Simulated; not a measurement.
Records of electronic-structure calculations.

## SnOs (built on the sites of a database entry of ZrRu): the cell at rest

The structure is cubic, space group Pm-3m (No. 221). Conventional cell: a = 3.254 Å, b = 3.254 Å, c = 3.254 Å, α = 90.00°, β = 90.00°, γ = 90.00°. Nearest to Sn lie 8 Os at 2.82 Å. Nearest to Os lie 8 Sn at 2.82 Å. Farther neighbours are not listed.

```xyz
2
Lattice="3.2539 0.0000 0.0000 0.0000 3.2539 0.0000 0.0000 0.0000 3.2539" Properties=species:S:1:pos:R:3 pbc="T T T"
Sn    1.6269    1.6269    1.6269
Os    0.0000    0.0000    0.0000
```

```
method                                       : DFT PBE, scalar-relativistic, plane waves, norm-conserving pseudopotentials
program                                      : unnamed code
settings of one run                          : cutoff 1006.82 eV, 12×12×12 k-mesh, Methfessel-Paxton occupations, smearing width 0.15 eV
cost                                         : 4 runs, 36 s in all on 4 threads of Arm Neoverse V2, shared host (the runs of this entry)
notes                                        : The structure was built from a prototype and need not be the compound’s stable phase. Spin-orbit coupling is left out, which can matter for the heavy elements here. The starting cell was built on a prototype and not taken from a measurement, so the phase need not exist.
space group after relaxation (within 0.01 Å) : Pm-3m
lattice constant a                           : 3.254 Å
lattice constant b                           : 3.254 Å
lattice constant c                           : 3.254 Å
volume per atom                              : 17.2 Å³
```

The forces vanish by symmetry and the pressure is 0.000 GPa, within the tolerances set. The cell now holds 17.23 Å³/atom. The relaxation keeps the symmetry of its start, so it says nothing on stability against lower symmetry.

[Logs are printed without paths, hosts, clocks, repeated set-up lines and the standing remarks that a program may print on its own settings, such as how far it seeks lower states.]

[Hosts, paths, dates, database ids (printed as entryN), source tags and the programs' standing remarks are cut or masked in the printed files.]
